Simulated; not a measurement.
# Barriers and T(E) in SiC/BP/TaC

Is SiC/BP/TaC a contact for electrons or for holes? The semiconductor is SiC zinc blende(111), undoped, with its far face capped by hydrogen, and the metal is TaC rock salt(111), with BP zinc blende(111) between them (whole bilayers). After relaxation the nearest pair at the metal is C–B at 2.46 Å, at a slant. The common net has a side of 3.097 Å, which strains the semiconductor by +0.0 %, the layer between by -3.7 % and the metal by -2.2 %, against typed lattice constants near PBE's. The first steps treat the bulk crystals alone.

Calculated with an electronic-structure code; PBE DFT, plane waves, PAW files, in the first sound run; inputs show where later runs differ.

## Step 1: The structure

It takes space group F-43m (No. 216, cubic). Conventional cell: a = 4.380 Å, b = 4.380 Å, c = 4.380 Å, α = 90.00°, β = 90.00°, γ = 90.00°. Si has 4 C at 1.90 Å nearest. Nearest to C lie 4 Si at 1.90 Å. Farther neighbours are not listed.

## Step 2: The strained electrode, electrode SiC zinc blende(111)

The electrode is held to the junction's net and relaxed along the normal; its spacing is used for the ideal lead layers.

The input, input.yaml:

```yaml
crystal:
  lattice:
    - [3.097, 0.0, 0.0]
    - [-1.5485, 2.6820806755, 0.0]
    - [0.0, 0.0, 7.5866014998]
  atoms:
    - { symbol: Si, position: [0.0, 0.0, 0.0] }
    - { symbol: C, position: [0.0, 0.0, 0.25] }
    - { symbol: Si, position: [0.3333333333, 0.6666666667, 0.3333333333] }
    - { symbol: C, position: [0.3333333333, 0.6666666667, 0.5833333333] }
    - { symbol: Si, position: [0.6666666667, 0.3333333333, 0.6666666667] }
    - { symbol: C, position: [0.6666666667, 0.3333333333, 0.9166666667] }
kpoints:
  mp_grid: { grid: [12, 12, 4] }
scf:
  occupations: { method: fermi_dirac, width: 0.1 }
  max_iter: 150
hamiltonian:
  xc: pbe
relax:
  f_tol: 0.01
  max_steps: 40
  cell: { fix: [a, b, angles] }
```

Command:

```
$ dft run input.yaml --threads 4 --pin off --max-ram 16384MiB --backend cpu --events-out ev --progress --plain --runs-dir out
```

Numbers of over 12 decimals in the logs are rounded to 6 here.

Output:

```text
Engine: dft, x86_64-unknown-linux-gnu
Pseudopotentials: kind: paw
Pseudopotential: Si, paw, valence charge 4, recommended cutoff 420 eV (normal), Si.paw
Pseudopotential: C, paw, valence charge 4, recommended cutoff 420 eV (normal), C.paw
Functional definition: PBE
  parameter kappa = 0.804
  parameter beta = 0.066725
  exchange = pbe_x(kappa = kappa, mu = beta*pi^2/3)
  correlation = pbe_c(beta = beta)
Crystal: 6 atoms, lattice volume = 63.017 Å³
Basis set: ecut = 420 eV, 1225 PW (Γ), exchange–correlation on 48×48×108 points (8 copies of the dense FFT grid, shifted against one another)
Bands: 18, of which v1, the nominal top of the filled ones, is band 12 counted from 1 (11 counted from 0)
Symmetry: 18 space group operations
Space group: R3m (ITA 160), of the structure as read, at distance tolerance 4.0e-5 Å
k-points: 69 of 576 (time reversal used)
Non-local potential: Si, projectors of the file, l = 0: 2, l = 1: 2, l = 2: 2
Non-local potential: C, projectors of the file, l = 0: 2, l = 1: 2, l = 2: 1
PAW form: soft (Blöchl's): semilocal exchange-correlation on the pseudo side does not see the compensation charge
PAW one-centre angular grid: Si, 110 points (default); XC on 64 Gauss nodes
PAW one-centre angular grid: C, 110 points (default); XC on 64 Gauss nodes
Initial density: superposition of atomic densities (neutral atoms: chi_scale 0, normalization atom), corrected by the library's trained network
Initial wavefunctions: pseudopotential atomic-orbital guess
Functional: x = pbe(κ = 0.804, μ = 0.219515), c = pbe(β = 0.066725)
SCF iter   1: F=—  HF=-2661.480582 eV  |F-HF|=—  |Δ(HF+E_count)|=         —  Δρ=2.38e-3  dr2=3.80e-3  ethr=1.77e-3  ⟨swp⟩=5.7  Hψ=7146  notcnv=0
preconditioner: auto → none  [insulator: Δε(μ)=1.348 eV  Ē_g=11.854 eV  σ=0.100 eV  W_gap=1.00  n_scr=4 (ndim 8)  ℏωp=22.9 eV  f_vac=0.000  D(μ)=0.00/eV (n_scr^D=0)  ε∞_Penn≈4.7]
SCF iter   2: F=—  HF=-2661.480515 eV  |F-HF|=—  |Δ(HF+E_count)|=   6.75e-5  Δρ=5.54e-4  dr2=5.85e-5  ethr=1.58e-5  ⟨swp⟩=2.3  Hψ=2588  notcnv=0
SCF iter   3: F=—  HF=-2661.480679 eV  |F-HF|=—  |Δ(HF+E_count)|=   1.64e-4  Δρ=2.58e-4  dr2=1.20e-5  ethr=2.44e-7  ⟨swp⟩=2.8  Hψ=1980  notcnv=0
iter 4 did not close the SCF: its close was put off for the readings that it lacked (scf_convergence_deferred on its scf_iter line)
SCF iter   4: F=-2661.480725 eV  HF=-2661.480725 eV  |F-HF|=1.88e-7  |Δ(HF+E_count)|=   4.61e-5  Δρ=1.36e-5  dr2=5.17e-8  ethr=5.01e-8  ⟨swp⟩=2.0  Hψ=1946  notcnv=0
iter 5 did not close the SCF: its close was put off for the readings that it lacked (scf_convergence_deferred on its scf_iter line)
SCF iter   5: F=-2661.480725 eV  HF=-2661.480725 eV  |F-HF|=7.41e-10  |Δ(HF+E_count)|=   2.12e-7  Δρ=1.49e-6  dr2=9.24e-10  ethr=2.16e-10  ⟨swp⟩=2.0  Hψ=1968  notcnv=0
SCF iter   6: F=-2661.480725 eV  HF=-2661.480725 eV  |F-HF|=2.86e-11  |Δ(HF+E_count)|=  8.76e-10  Δρ=2.40e-7  dr2=2.15e-11  ethr=3.85e-12  ⟨swp⟩=1.4  Hψ=3466  notcnv=0
SCF 1 converged in 6 iterations: F = -2661.480725 eV  dr2 = 2.15e-11
  greatest PAW one-centre occupation: 0.643 electrons in one spin orbital (limit 2), on the C atom at site 5 (counted from 0), in its partial waves of l = 0
relax step   1: F+E_penalty+E_count = -2661.48072521 eV  Δ(F+E_penalty+E_count) = +0.000e0 eV  max|allowed force component| = 6.019e-4 eV/Å  Δτ_max = 0.0000 Å  P = -0.028 GPa  Ω = 63.017 Å³  fix = [a, b, alpha, beta, gamma]  reactions: a -0.015, b -0.015 GPa  (6 SCF iters, dr2 threshold 1.00e-7 eV, accepted)
Crystal: 6 atoms, lattice volume = 63.013 Å³
Initial density: handed on by an earlier stage of this run
Initial wavefunctions: those handed on with the density
iter 1 solved again at ethr=1.37e-9 eV; its pass at ethr=3.10e-3 eV (dr2=3.29e-7 eV) is discarded
SCF iter   1: F=—  HF=-2661.480711 eV  |F-HF|=—  |Δ(HF+E_count)|=         —  Δρ=2.20e-5  dr2=3.34e-7  ethr=1.37e-9  ⟨swp⟩=2.6  Hψ=6856  notcnv=0
preconditioner: auto → none  [insulator: Δε(μ)=1.373 eV  Ē_g=11.864 eV  σ=0.100 eV  W_gap=1.00  n_scr=4 (ndim 8)  ℏωp=22.9 eV  f_vac=0.000  D(μ)=0.00/eV (n_scr^D=0)  ε∞_Penn≈4.7]
SCF iter   2: F=—  HF=-2661.480735 eV  |F-HF|=—  |Δ(HF+E_count)|=   2.39e-5  Δρ=5.92e-6  dr2=1.73e-8  ethr=1.37e-9  ⟨swp⟩=2.0  Hψ=2070  notcnv=0
iter 3 did not close the SCF: its close was put off for the readings that it lacked (scf_convergence_deferred on its scf_iter line)
SCF iter   3: F=-2661.480735 eV  HF=-2661.480735 eV  |F-HF|=8.55e-11  |Δ(HF+E_count)|=   4.46e-9  Δρ=1.91e-6  dr2=1.29e-9  ethr=7.19e-11  ⟨swp⟩=2.1  Hψ=2056  notcnv=0
iter 4 did not close the SCF: its close was put off for the readings that it lacked (scf_convergence_deferred on its scf_iter line)
SCF iter   4: F=-2661.480735 eV  HF=-2661.480735 eV  |F-HF|=1.64e-11  |Δ(HF+E_count)|=  4.00e-11  Δρ=3.09e-7  dr2=2.37e-11  ethr=5.39e-12  ⟨swp⟩=2.0  Hψ=2072  notcnv=0
iter 5 did not close the SCF: its close was put off for the readings that it lacked (scf_convergence_deferred on its scf_iter line)
SCF iter   5: F=-2661.480735 eV  HF=-2661.480735 eV  |F-HF|=9.09e-13  |Δ(HF+E_count)|=  1.96e-11  Δρ=2.92e-8  dr2=3.28e-13  ethr=1.00e-12  ⟨swp⟩=1.0  Hψ=1242  notcnv=0
iter 6 did not close the SCF: its close was put off for the readings that it lacked (scf_convergence_deferred on its scf_iter line)
SCF iter   6: F=-2661.480735 eV  HF=-2661.480735 eV  |F-HF|=1.36e-12  |Δ(HF+E_count)|=  1.36e-12  Δρ=5.76e-9  dr2=1.10e-14  ethr=1.00e-12  ⟨swp⟩=1.0  Hψ=1242  notcnv=0
SCF iter   7: F=-2661.480735 eV  HF=-2661.480735 eV  |F-HF|=9.09e-13  |Δ(HF+E_count)|=  4.55e-13  Δρ=1.24e-9  dr2=7.61e-16  ethr=1.00e-12  ⟨swp⟩=1.0  Hψ=2760  notcnv=0
SCF 2 converged in 7 iterations: F = -2661.480735 eV  dr2 = 7.61e-16
relax step   2: F+E_penalty+E_count = -2661.48073472 eV  Δ(F+E_penalty+E_count) = -9.504e-6 eV  max|allowed force component| = 1.022e-3 eV/Å  Δτ_max = 0.0000 Å  P = -0.011 GPa  Ω = 63.013 Å³  energy of the carried Pulay correction = +8.637e-6 eV  fix = [a, b, alpha, beta, gamma]  reactions: a -0.010, b -0.010 GPa  (7 SCF iters, dr2 threshold 7.10e-9 eV, accepted)
Initial wavefunctions: pseudopotential atomic-orbital guess (no wavefunctions were taken with the density)
iter 1 solved again at ethr=7.88e-8 eV; its pass at ethr=3.10e-3 eV (dr2=1.89e-5 eV) is discarded
SCF iter   1: F=—  HF=-2661.480711 eV  |F-HF|=—  |Δ(HF+E_count)|=         —  Δρ=4.10e-6  dr2=4.73e-9  ethr=7.88e-8  ⟨swp⟩=3.0  Hψ=10492  notcnv=0
eigensolver tolerance schedule: the retry pair's looser diagonalisation over-reported the residual by 3999.72 of it (diagonalisation noise at 0.11 of the residual, at the tolerance the schedule requests for it); recorded, not acted on — ethr = c·dr2/N_el stays at c = 1.0e-1
SCF iter   2: F=—  HF=-2661.480735 eV  |F-HF|=—  |Δ(HF+E_count)|=   2.39e-5  Δρ=2.24e-6  dr2=1.79e-9  ethr=1.97e-11  ⟨swp⟩=3.0  Hψ=2814  notcnv=0
SCF iter   3: F=—  HF=-2661.480735 eV  |F-HF|=—  |Δ(HF+E_count)|=  2.12e-10  Δρ=1.44e-6  dr2=6.54e-10  ethr=7.44e-12  ⟨swp⟩=1.0  Hψ=1242  notcnv=0
SCF iter   4: F=—  HF=-2661.480735 eV  |F-HF|=—  |Δ(HF+E_count)|=  4.32e-11  Δρ=9.20e-7  dr2=2.44e-10  ethr=2.72e-12  ⟨swp⟩=1.0  Hψ=1242  notcnv=0
SCF iter   5: F=—  HF=-2661.480735 eV  |F-HF|=—  |Δ(HF+E_count)|=  3.18e-12  Δρ=7.00e-7  dr2=1.37e-10  ethr=1.02e-12  ⟨swp⟩=1.0  Hψ=1242  notcnv=0
SCF iter   6: F=—  HF=-2661.480735 eV  |F-HF|=—  |Δ(HF+E_count)|=  1.36e-12  Δρ=5.38e-7  dr2=8.15e-11  ethr=1.00e-12  ⟨swp⟩=1.0  Hψ=1242  notcnv=0
iter 7 did not close the SCF: its close was put off for the readings that it lacked (scf_convergence_deferred on its scf_iter line)
SCF iter   7: F=-2661.480735 eV  HF=-2661.480735 eV  |F-HF|=3.18e-12  |Δ(HF+E_count)|=  1.82e-12  Δρ=2.87e-7  dr2=2.32e-11  ethr=1.00e-12  ⟨swp⟩=1.0  Hψ=1242  notcnv=0
iter 8 did not close the SCF: its close was put off for the readings that it lacked (scf_convergence_deferred on its scf_iter line)
SCF iter   8: F=-2661.480735 eV  HF=-2661.480735 eV  |F-HF|=1.36e-12  |Δ(HF+E_count)|=  9.09e-13  Δρ=1.05e-7  dr2=3.07e-12  ethr=1.00e-12  ⟨swp⟩=1.0  Hψ=1242  notcnv=0
iter 9 did not close the SCF: its close was put off for the readings that it lacked (scf_convergence_deferred on its scf_iter line)
SCF iter   9: F=-2661.480735 eV  HF=-2661.480735 eV  |F-HF|=9.09e-13  |Δ(HF+E_count)|=  9.09e-13  Δρ=3.65e-8  dr2=3.66e-13  ethr=1.00e-12  ⟨swp⟩=1.0  Hψ=1242  notcnv=0
iter 10 did not close the SCF: its close was put off for the readings that it lacked (scf_convergence_deferred on its scf_iter line)
SCF iter  10: F=-2661.480735 eV  HF=-2661.480735 eV  |F-HF|=1.82e-12  |Δ(HF+E_count)|=  1.82e-12  Δρ=3.81e-10  dr2=8.70e-17  ethr=1.00e-12  ⟨swp⟩=1.0  Hψ=1242  notcnv=0
SCF iter  11: F=-2661.480735 eV  HF=-2661.480735 eV  |F-HF|=2.27e-12  |Δ(HF+E_count)|=  2.73e-12  Δρ=4.02e-10  dr2=8.27e-17  ethr=1.00e-12  ⟨swp⟩=1.0  Hψ=2766  notcnv=0
SCF 3 converged in 11 iterations: F = -2661.480735 eV  dr2 = 8.27e-17
relax step   3: F+E_penalty+E_count = -2661.48073472 eV  Δ(F+E_penalty+E_count) = -4.547e-13 eV  max|allowed force component| = 1.022e-3 eV/Å  Δτ_max = 0.0000 Å  P = -0.012 GPa  Ω = 63.013 Å³  fix = [a, b, alpha, beta, gamma]  reactions: a -0.011, b -0.011 GPa  stress off target by 1.37e-2 GPa on what of the cell is left free  SCF on the basis re-selected at this cell (its energy is not comparable with the rows above)  (11 SCF iters)
basis re-selected at this cell: Δ(F+E_penalty+E_count) = -4.547e-13 eV, ΔP = -0.000 GPa vs the last step (what re-selecting the basis moved, of the pressure what is left beyond the Pulay correction that the steps carried, after the strain that the cell walked since its last selection, with what the two solves' SCF thresholds leave and, on support functions, any second-order correction that the steps lacked; it is no  [...]
SCF converged after 11 iterations
Free energy (F): -2661.480735 eV
Harris-Foulkes:  -2661.480735 eV  (|F-HF|=2.27e-12)
Internal energy: -2661.480680 eV  (E = F + TS)
E sigma→0 (E₀):  -2661.480708 eV
Entropy (-TS):   -0.000054 eV (-0.009 meV/atom)
Fermi energy:    10.071551 eV
--- Per-component energies (eV) ---
  E_band       = 82.509951
  E_kinetic    = 404.742827
  E_local      = -315.956988  (includes V_loc(G=0)·N_el)
  E_nonlocal   = 154.990211
  E_hartree    = 96.611039
  E_xc         = -315.708293
  E_vxc        = -327.066085  (∫ρ·V_xc dr)
  E_paw        = -1836.062422  (= ΣΔE_a)
  E_vpaw       = -27.422126  (= ΣTr[D̂ρ^β])
  E_aug_tail   = 0.000034  (compensation charges beyond the density's cutoff)
  E_ewald      = -850.097088
  E_smearing   = -0.000054  (= −TS)
  E_closure    = -0.000000  (closes the sum)
  Σ components = -2661.480735   (vs F -2661.480735, Δ=0.00e0)
--- Forces (eV/Å), atoms counted from 1 ---
  atom   1  Si    -0.00000000    -0.00000000     0.00102225
  atom   2  C      0.00000000     0.00000000    -0.00102213
  atom   3  Si     0.00000000    -0.00000000     0.00102225
  atom   4  C      0.00000000     0.00000000    -0.00102213
  atom   5  Si    -0.00000000    -0.00000000     0.00102225
  atom   6  C      0.00000000     0.00000000    -0.00102213
  max |Σ_I F_I| component: 3.53e-7 eV/Å
--- Stress (GPa, compression-positive) ---
       -0.010601      -0.000000       0.000000
       -0.000000      -0.010601       0.000000
        0.000000       0.000000      -0.013740
  P = ⅓ Tr σ = -0.0116 GPa (-0.116 kbar)
--- Relaxed structure (2 steps of the walk, 2 accepted, 1 SCFs on fresh bases) ---
  F+E_penalty+E_count = -2661.48073472 eV   max|allowed force component| = 1.022e-3 eV/Å   (the final SCF, on the basis selected at the relaxed cell)
  cell:  # Å, volume = 63.0125 Å³
    - [3.097000, 0, 0]
    - [-1.548500, 2.682081, 0]
    - [0, 0, 7.586017]
  atoms:
    - { symbol: Si, position: [0, 0, -3.8737420140314935e-6] }
    - { symbol: C, position: [0, 0, 0.250004] }
    - { symbol: Si, position: [0.333333, 0.666667, 0.333329] }
    - { symbol: C, position: [0.333333, 0.666667, 0.583337] }
    - { symbol: Si, position: [0.666667, 0.333333, 0.666663] }
    - { symbol: C, position: [0.666667, 0.333333, 0.916671] }
```

Run time: 3.8 s. Hardware: 4 threads of Intel Xeon Platinum 8488C (Sapphire Rapids), shared host; peak memory 0.49 GiB.

Little changed from the start: no atom moved by 0.005 Å and no cell edge by 0.1 %.

This step gave:

- free energy: -2661.4807 eV
- Fermi energy: 10.07 eV
- pressure: -0.01165 GPa

## Step 3: Layer spacing of the electrode, electrode TaC rock salt(111)

System of this step: TaC. The structure is trigonal, space group R-3m (No. 166). The conventional cell has a = 3.097 Å, b = 3.097 Å, c = 7.881 Å, α = 90.00°, β = 90.00°, γ = 120.00°. Nearest to Ta lie 6 C at 2.22 Å. Nearest to C lie 6 Ta at 2.22 Å. Farther neighbours are not listed.

The electrode is held to the junction's net and relaxed along the normal; its spacing is used for the ideal lead layers.

input.yaml, the sections that differ from step 2:

```yaml
crystal:
  lattice:
    - [3.097, 0.0, 0.0]
    - [-1.5485, 2.6820806755, 0.0]
    - [0.0, 0.0, 7.8810501371]
  atoms:
    - { symbol: Ta, position: [0.0, 0.0, 0.0] }
    - { symbol: C, position: [0.3333333333, 0.6666666667, 0.1666666667] }
    - { symbol: Ta, position: [0.6666666667, 0.3333333333, 0.3333333333] }
    - { symbol: C, position: [0.0, 0.0, 0.5] }
    - { symbol: Ta, position: [0.3333333333, 0.6666666667, 0.6666666667] }
    - { symbol: C, position: [0.6666666667, 0.3333333333, 0.8333333333] }
# kpoints, scf, hamiltonian, relax: as in step 2
```

Output:

```text
[...]
Crystal: 6 atoms, lattice volume = 65.463 Å³
Basis set: ecut = 420 eV, 1263 PW (Γ), exchange–correlation on 48×48×108 points (8 copies of the dense FFT grid, shifted against one another)
Bands: 32, of which v1, the nominal top of the filled ones, is band 26 counted from 1 (25 counted from 0)
Symmetry: 36 space group operations
[...]
k-points: 69 of 576
[...]
SCF iter   1: F=—  HF=-30553.066335 eV  |F-HF|=—  |Δ(HF+E_count)|=         —  Δρ=1.98e-3  dr2=1.59e-3  ethr=1.77e-3  ⟨swp⟩=5.3  Hψ=8981  notcnv=0
[...]
SCF iter   6: F=-30553.066419 eV  HF=-30553.066419 eV  |F-HF|=5.38e-10  |Δ(HF+E_count)|=   1.84e-9  Δρ=2.36e-6  dr2=2.33e-9  ethr=1.95e-10  ⟨swp⟩=2.9  Hψ=7531  notcnv=0
SCF 1 converged in 6 iterations: F = -30553.066419 eV  dr2 = 2.33e-9
[...]
relax step   1: F+E_penalty+E_count = -30553.06641936 eV  Δ(F+E_penalty+E_count) = +0.000e0 eV  max|allowed force component| = 8.830e-27 eV/Å  Δτ_max = 0.0000 Å  P = +9.322 GPa  Ω = 65.463 Å³  fix = [a, b, alpha, beta, gamma]  reactions: a +14.243, b +14.243 GPa  (6 SCF iters, dr2 threshold 1.00e-7 eV, accepted)
Crystal: 6 atoms, lattice volume = 65.354 Å³
[...]
SCF iter   4: F=-30553.066641 eV  HF=-30553.066641 eV  |F-HF|=9.79e-10  |Δ(HF+E_count)|=   2.00e-7  Δρ=5.19e-6  dr2=1.36e-8  ethr=1.18e-9  ⟨swp⟩=4.0  Hψ=6996  notcnv=0
SCF 2 converged in 4 iterations: F = -30553.066641 eV  dr2 = 1.36e-8
relax step   2: F+E_penalty+E_count = -30553.06664083 eV  Δ(F+E_penalty+E_count) = -2.215e-4 eV  max|allowed force component| = 2.860e-26 eV/Å  Δτ_max = 0.0000 Å  P = +9.923 GPa  Ω = 65.354 Å³  energy of the carried Pulay correction = +2.106e-4 eV  fix = [a, b, alpha, beta, gamma]  reactions: a +14.639, b +14.639 GPa  (4 SCF iters, dr2 threshold 6.00e-7 eV, accepted)
Crystal: 6 atoms, lattice volume = 65.407 Å³
[...]
SCF iter   3: F=-30553.066619 eV  HF=-30553.066619 eV  |F-HF|=7.07e-8  |Δ(HF+E_count)|=   3.88e-7  Δρ=1.77e-5  dr2=1.67e-7  ethr=1.18e-9  ⟨swp⟩=4.3  Hψ=7016  notcnv=0
SCF 3 converged in 3 iterations: F = -30553.066619 eV  dr2 = 1.67e-7
relax step   3: F+E_penalty+E_count = -30553.06661938 eV  Δ(F+E_penalty+E_count) = +2.145e-5 eV  max|allowed force component| = 1.315e-26 eV/Å  Δτ_max = 0.0000 Å  P = +9.631 GPa  Ω = 65.407 Å³  energy of the carried Pulay correction = +1.085e-4 eV  fix = [a, b, alpha, beta, gamma]  reactions: a +14.447, b +14.447 GPa  (3 SCF iters, dr2 threshold 6.00e-7 eV, accepted)
[...]
SCF iter   4: F=-30553.066508 eV  HF=-30553.066508 eV  |F-HF|=0.00e0  |Δ(HF+E_count)|=  1.38e-10  Δρ=2.33e-7  dr2=2.60e-11  ethr=1.00e-12  ⟨swp⟩=4.8  Hψ=7613  notcnv=0
SCF 4 converged in 4 iterations: F = -30553.066508 eV  dr2 = 2.60e-11
relax step   4: F+E_penalty+E_count = -30553.06650755 eV  Δ(F+E_penalty+E_count) = +1.118e-4 eV  max|allowed force component| = 6.758e-28 eV/Å  Δτ_max = 0.0000 Å  P = +9.629 GPa  Ω = 65.407 Å³  fix = [a, b, alpha, beta, gamma]  reactions: a +14.445, b +14.445 GPa  stress off target by 5.01e-3 GPa on what of the cell is left free  SCF on the basis re-selected at this cell (its energy is not comparable with the rows above)  (4 SCF iters)
basis re-selected at this cell: Δ(F+E_penalty+E_count) = +1.118e-4 eV, ΔP = -0.003 GPa vs the last step (what re-selecting the basis moved, of the pressure what is left beyond the Pulay correction that the steps carried, after the strain that the cell walked since its last selection, with what the two solves' SCF thresholds leave and, on support functions, any second-order correction that the steps lacked; it is no m [...]
SCF converged after 4 iterations
Free energy (F): -30553.066508 eV
[...]
Internal energy: -30553.006641 eV  (E = F + TS)
E sigma→0 (E₀):  -30553.036574 eV
Entropy (-TS):   -0.059866 eV (-9.978 meV/atom)
Fermi energy:    20.313219 eV
[...]
--- Stress (GPa, compression-positive) ---
       14.445397       0.000000       0.000000
        0.000000      14.445397      -0.000000
        0.000000      -0.000000      -0.005007
  P = ⅓ Tr σ = 9.6286 GPa (96.286 kbar)
--- Relaxed structure (3 steps of the walk, 3 accepted, 1 SCFs on fresh bases) ---
[...]
cell:  # Å, volume = 65.4070 Å³
    - [3.097000, 0, 0]
    - [-1.548500, 2.682081, 0]
    - [0, 0, 7.874284]
  atoms:
    - { symbol: Ta, position: [0, 0, 0] }
    - { symbol: C, position: [0.333333, 0.666667, 0.166667] }
    - { symbol: Ta, position: [0.666667, 0.333333, 0.333333] }
    - { symbol: C, position: [0, 0, 0.5] }
    - { symbol: Ta, position: [0.333333, 0.666667, 0.666667] }
    - { symbol: C, position: [0.666667, 0.333333, 0.833333] }
```

Run time: 3.8 s. Hardware: 4 threads; peak memory 0.51 GiB; 14 s of CPU time.

Little changed from the start: no atom moved by 0.005 Å and no cell edge by 0.1 %.

This step gave:

* free energy: -30553.0665 eV
* Fermi energy: 20.31 eV
* pressure: 9.629 GPa

(Part 1 of 5 ends here.)

[Logs are printed without paths, hosts, clocks, repeated set-up lines and the standing remarks that a program may print on its own settings, such as how far it seeks lower states.]

[Hosts, paths, dates, database ids (printed as entryN), source tags and the programs' standing remarks are cut or masked in the printed files.]
